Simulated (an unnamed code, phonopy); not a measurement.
# Grüneisen parameters and expansion of RbPt (hypothetical, P-6m2), part 2 of 2

Which modes of RbPt (hypothetical) drive its thermal expansion? The crystal structure is hypothetical: it was made by swapping elements on a known structure type.

unnamed code; DFT PBE, scalar-relativistic, plane waves, PAW.

So far. Step 8 (Phonons, V/V0 1.015): The lowest solved frequency is -72.6 cm⁻¹, so the cell is unstable here and gives no valid free energy. The highest zone-centre mode (no LO–TO term) moved by -2.6 % for a volume change of +1.5 %. Step 10 (Lattice dynamics at this volume, V/V0 0.985): The lowest solved frequency is -69.9 cm⁻¹, so the cell is unstable here and gives no valid free energy. The highest zone-centre mode (no LO–TO term) moved by +2.7 % for a volume change of -1.5 %.

### 11. Relaxing at fixed volume, V/V0 1.03

The cell differs from the one that the last finished run ended in (a 3.134 → 3.184 Å, b 3.134 → 3.184 Å, c 5.487 → 5.557 Å).

File input.yaml:

```yaml
crystal:
  lattice:
    - [3.1838835251, 0.0, 0.0]
    - [-1.5919417625, 2.7573240154, 0.0]
    - [0.0, 0.0, 5.5574872737]
  atoms:
    - { symbol: Rb, position: [0.0, 0.0, 0.5] }
    - { symbol: Pt, position: [0.6666666667, 0.3333333333, 0.0] }
kpoints:
  mp_grid: { grid: [15, 15, 8] }
hamiltonian:
  xc: pbe
scf:
  occupations: { method: methfessel_paxton, width: 0.15 }
output:
  forces: true
  stress: true
  eigenvalues: true
relax:
  adjacent_minimum: "off"
  f_tol: 0.001
  max_steps: 60
  cell: { stress_tol: 0.01, fix: [volume] }
```

The run is started by

```console
dft run input.yaml --threads 4 --pin off --max-ram 8192MiB --backend cpu --events-out ev --progress --plain --runs-dir out
```

Wall time 4.8 s (4 threads of Intel Xeon Platinum 8559C (Emerald Rapids), shared host); peak memory 0.53 GiB.

Relaxation path:

| step | energy less that of the first step (eV) | largest force component (eV/Å) | pressure (GPa) | volume (Å³) |
| --- | --- | --- | --- | --- |
| 1 | 0.0000 | 0.0000 | -1.31 | 48.79 |
| 2 | -0.0004 | 0.0000 | -1.21 | 48.79 |
| 3* | -0.0004 | 0.0000 | -1.22 | 48.79 |

Relaxation steps marked * repeat the geometry before them on a plane-wave basis chosen anew for their cell, so energy and pressure can jump there.

Forces are held to the 12 operations that the run works with; a distortion that breaks them can't arise in this run.

| conventional cell, symmetrised | before | after | change |
| --- | --- | --- | --- |
| a (Å) | 3.184 | 3.191 | +0.2 % |
| b (Å) | 3.184 | 3.191 | +0.2 % |
| c (Å) | 5.557 | 5.533 | -0.4 % |
| volume (Å³/atom) | 24.39 | 24.39 | +0.0 % |

Final coordinates:

```cif
data_structure
_symmetry_space_group_name_H-M 'P 1'
_symmetry_Int_Tables_number 1
_cell_length_a 3.1909
_cell_length_b 3.1909
_cell_length_c 5.5332
_cell_angle_alpha 90.000
_cell_angle_beta 90.000
_cell_angle_gamma 120.000
_cell_volume 48.79
loop_
_atom_site_label
_atom_site_type_symbol
_atom_site_fract_x
_atom_site_fract_y
_atom_site_fract_z
_atom_site_occupancy
Rb1 Rb 0.00000 0.00000 0.50000 1
Pt2 Pt 0.66667 0.33333 0.00000 1
```

### 12. Phonons, V/V0 1.03

File input.yaml:

```yaml
crystal:
  lattice:
    - [3.1908628123, 0.0, 0.0]
    - [-1.5954314061, 2.7633682554, 0.0]
    - [0.0, 0.0, 5.533202381]
  atoms:
    - { symbol: Rb, position: [0.0, 0.0, 0.5] }
    - { symbol: Pt, position: [0.6666666667, 0.3333333333, 0.0] }
kpoints:
  mp_grid: { grid: [15, 15, 8] }
hamiltonian:
  xc: pbe
scf:
  occupations: { method: methfessel_paxton, width: 0.15 }
output:
  eigenvalues: true
phonons:
  method: dfpt
  qmesh: [3, 3, 2]
  temperatures: { t_max: 1000, t_step: 50 }
  qpath:
    path:
      - [[0.0, 0.0, 0.0], [0.5, 0.0, 0.0], [0.33333333, 0.33333333, 0.0], [0.0, 0.0, 0.0], [0.0, 0.0, 0.5], [0.5, 0.0, 0.5], [0.33333333, 0.33333333, 0.5], [0.0, 0.0, 0.5]]
      - [[0.5, 0.0, 0.5], [0.5, 0.0, 0.0]]
      - [[0.33333333, 0.33333333, 0.5], [0.33333333, 0.33333333, 0.0]]
    npoints: 10
```

Wall time 2 min (4 threads); peak memory 1.5 GiB.

The lowest solved frequency is -73.7 cm⁻¹, so the cell is unstable here and gives no valid free energy. The highest zone-centre mode (no LO–TO term) moved by -5.0 % for a volume change of +3.0 %.

### 13. Relaxing at fixed volume, V/V0 0.97

The cell differs from the one that the last finished run ended in (a 3.191 → 3.121 Å, b 3.191 → 3.121 Å, c 5.533 → 5.447 Å).

input.yaml, the sections that differ from step 12:

```yaml
crystal:
  lattice:
    - [3.1208196721, 0.0, 0.0]
    - [-1.5604098361, 2.7027091167, 0.0]
    - [0.0, 0.0, 5.4474089504]
  atoms:
    - { symbol: Rb, position: [0.0, 0.0, 0.5] }
    - { symbol: Pt, position: [0.6666666667, 0.3333333333, 0.0] }
output:
  forces: true
  stress: true
  eigenvalues: true
relax:
  adjacent_minimum: "off"
  f_tol: 0.001
  max_steps: 60
  cell: { stress_tol: 0.01, fix: [volume] }
# kpoints, hamiltonian, scf: as in step 12
# phonons: removed
```

It took 5.6 s on 4 threads; peak memory 0.53 GiB.

Relaxation path:

| step | energy less that of the first step (eV) | largest force component (eV/Å) | pressure (GPa) | volume (Å³) |
| --- | --- | --- | --- | --- |
| 1 | 0.0000 | 0.0000 | 1.60 | 45.95 |
| 2 | -0.0004 | 0.0000 | 1.49 | 45.95 |
| 3 | -0.0004 | 0.0000 | 1.51 | 45.95 |
| 4* | -0.0004 | 0.0000 | 1.51 | 45.95 |

Relaxation steps marked * repeat the geometry before them on a plane-wave basis chosen anew for their cell, so energy and pressure can jump there.

The run keeps the 12 symmetry operations that it works with, so distortions that break them were not tested.

| conventional cell, symmetrised | before | after | change |
| --- | --- | --- | --- |
| a (Å) | 3.121 | 3.115 | -0.2 % |
| b (Å) | 3.121 | 3.115 | -0.2 % |
| c (Å) | 5.447 | 5.469 | +0.4 % |
| volume (Å³/atom) | 22.97 | 22.97 | -0.0 % |

Final coordinates:

```cif
data_structure
_symmetry_space_group_name_H-M 'P 1'
_symmetry_Int_Tables_number 1
_cell_length_a 3.1147
_cell_length_b 3.1147
_cell_length_c 5.4688
_cell_angle_alpha 90.000
_cell_angle_beta 90.000
_cell_angle_gamma 120.000
_cell_volume 45.95
loop_
_atom_site_label
_atom_site_type_symbol
_atom_site_fract_x
_atom_site_fract_y
_atom_site_fract_z
_atom_site_occupancy
Rb1 Rb 0.00000 0.00000 0.50000 1
Pt2 Pt 0.66667 0.33333 0.00000 1
```

The cell shrank by 0.0 % in volume.

### 14. Phonons, V/V0 0.97

File input.yaml:

```yaml
crystal:
  lattice:
    - [3.1146980005, 0.0, 0.0]
    - [-1.5573490003, 2.6974075935, 0.0]
    - [0.0, 0.0, 5.4688428225]
  atoms:
    - { symbol: Rb, position: [0.0, 0.0, 0.5] }
    - { symbol: Pt, position: [0.6666666667, 0.3333333333, 0.0] }
kpoints:
  mp_grid: { grid: [15, 15, 8] }
hamiltonian:
  xc: pbe
scf:
  occupations: { method: methfessel_paxton, width: 0.15 }
output:
  eigenvalues: true
phonons:
  method: dfpt
  qmesh: [3, 3, 2]
  temperatures: { t_max: 1000, t_step: 50 }
  qpath:
    path:
      - [[0.0, 0.0, 0.0], [0.5, 0.0, 0.0], [0.33333333, 0.33333333, 0.0], [0.0, 0.0, 0.0], [0.0, 0.0, 0.5], [0.5, 0.0, 0.5], [0.33333333, 0.33333333, 0.5], [0.0, 0.0, 0.5]]
      - [[0.5, 0.0, 0.5], [0.5, 0.0, 0.0]]
      - [[0.33333333, 0.33333333, 0.5], [0.33333333, 0.33333333, 0.0]]
    npoints: 10
```

It took 2 min on 4 threads; peak memory 1.4 GiB.

The lowest solved frequency is -68.3 cm⁻¹, so the cell is unstable here and gives no valid free energy. The highest zone-centre mode (no LO–TO term) moved by +5.5 % for a volume change of -3.0 %.

### 15. A cell at another volume, V/V0 1.05

The cell differs from the one that the last finished run ended in (a 3.115 → 3.204 Å, b 3.115 → 3.204 Å, c 5.469 → 5.593 Å).

input.yaml, the sections that differ from step 14:

```yaml
crystal:
  lattice:
    - [3.204359223, 0.0, 0.0]
    - [-1.6021796115, 2.77505649, 0.0]
    - [0.0, 0.0, 5.593227724]
  atoms:
    - { symbol: Rb, position: [0.0, 0.0, 0.5] }
    - { symbol: Pt, position: [0.6666666667, 0.3333333333, 0.0] }
output:
  forces: true
  stress: true
  eigenvalues: true
relax:
  adjacent_minimum: "off"
  f_tol: 0.001
  max_steps: 60
  cell: { stress_tol: 0.01, fix: [volume] }
# kpoints, hamiltonian, scf: as in step 14
# phonons: removed
```

Elapsed: 5.8 s, on 4 threads; peak memory 0.54 GiB.

### 16. Lattice dynamics at this volume, V/V0 1.05

File input.yaml:

```yaml
crystal:
  lattice:
    - [3.2164260527, 0.0, 0.0]
    - [-1.6082130264, 2.7855066711, 0.0]
    - [0.0, 0.0, 5.5513390426]
  atoms:
    - { symbol: Rb, position: [0.0, 0.0, 0.5] }
    - { symbol: Pt, position: [0.6666666667, 0.3333333333, 0.0] }
kpoints:
  mp_grid: { grid: [15, 15, 8] }
hamiltonian:
  xc: pbe
scf:
  occupations: { method: methfessel_paxton, width: 0.15 }
output:
  eigenvalues: true
phonons:
  method: dfpt
  qmesh: [3, 3, 2]
  temperatures: { t_max: 1000, t_step: 50 }
  qpath:
    path:
      - [[0.0, 0.0, 0.0], [0.5, 0.0, 0.0], [0.33333333, 0.33333333, 0.0], [0.0, 0.0, 0.0], [0.0, 0.0, 0.5], [0.5, 0.0, 0.5], [0.33333333, 0.33333333, 0.5], [0.0, 0.0, 0.5]]
      - [[0.5, 0.0, 0.5], [0.5, 0.0, 0.0]]
      - [[0.33333333, 0.33333333, 0.5], [0.33333333, 0.33333333, 0.0]]
    npoints: 10
```

Run time: 2 min. Hardware: 4 threads; peak memory 1.5 GiB.

The lowest solved frequency is -75.0 cm⁻¹, so the cell is unstable here and gives no valid free energy. The highest zone-centre mode (no LO–TO term) moved by -8.1 % for a volume change of +5.0 %.

### 17. Mode Grüneisen parameters

This step: DFT PBE, scalar-relativistic, plane waves, PAW (phonopy 4.10.0).

Volume series, by row:

| V/V0 | V (Å³/atom) | pressure (GPa) | E - E0 (meV/atom) | gap (eV) | zero-point energy (meV/atom) | lowest on the path (cm⁻¹) | highest at Gamma without the LO-TO term (cm⁻¹) |
| --- | --- | --- | --- | --- | --- | --- | --- |
| 0.97 | 22.97 | 1.514 | 3.215 | 0 | - | -68.32 | 130 |
| 0.985 | 23.33 | 0.715 | 0.767 | 0 | - | -69.9 | 126.5 |
| 1 | 23.68 | 0 | 0 | 0 | - | -71.32 | 123.2 |
| 1.015 | 24.04 | -0.644 | 0.735 | 0 | - | -72.67 | 120 |
| 1.03 | 24.39 | -1.215 | 2.817 | 0 | - | -74.71 | 117 |
| 1.05 | 24.87 | -1.885 | 7.439 | 0 | - | -77.15 | 113.2 |

The optical frequency at Gamma without the LO-TO term by V/V0:

| V/V0 | mode 4 (cm⁻¹) | mode 6 (cm⁻¹) |
| --- | --- | --- |
| 0.9700 | 40.5 | 130 |
| 0.9850 | 40.4 | 127 |
| 1.0000 | 40.3 | 123 |
| 1.0150 | 40.2 | 120 |
| 1.0300 | 40.1 | 117 |
| 1.0500 | 40.0 | 113 |

### 18. Summary of results

- lowest frequency over the volumes: -77.2 cm⁻¹

In words: Imaginary modes appear at V/V0 = 0.97, 0.985, 1, 1.015, 1.03 and 1.05, so too few stable volumes remain for a free-energy fit. Mode Grüneisen parameters diverge near a vanishing branch and are not given. The softest solved mode at V/V0 = 1.05 is 75i cm⁻¹ at q = (0.333, 0.333, -0.5), and 4 of 6 solved wavevectors carry a mode beyond 8i cm⁻¹. The q-mesh is coarse, so only a few wavevectors were solved. In a metal soft modes also hang on the k-mesh and the smearing, which were not converged here. The program warned that a few bands missed the eigensolver's threshold in at least one of the runs.

[Logs are printed without paths, hosts, clocks, repeated set-up lines and the standing remarks that a program may print on its own settings, such as how far it seeks lower states.]

[Hosts, paths, dates, database ids (printed as entryN), source tags and the programs' standing remarks are cut or masked in the printed files.]

[A step with changed settings may run another functional than the one named; its input shows which.]


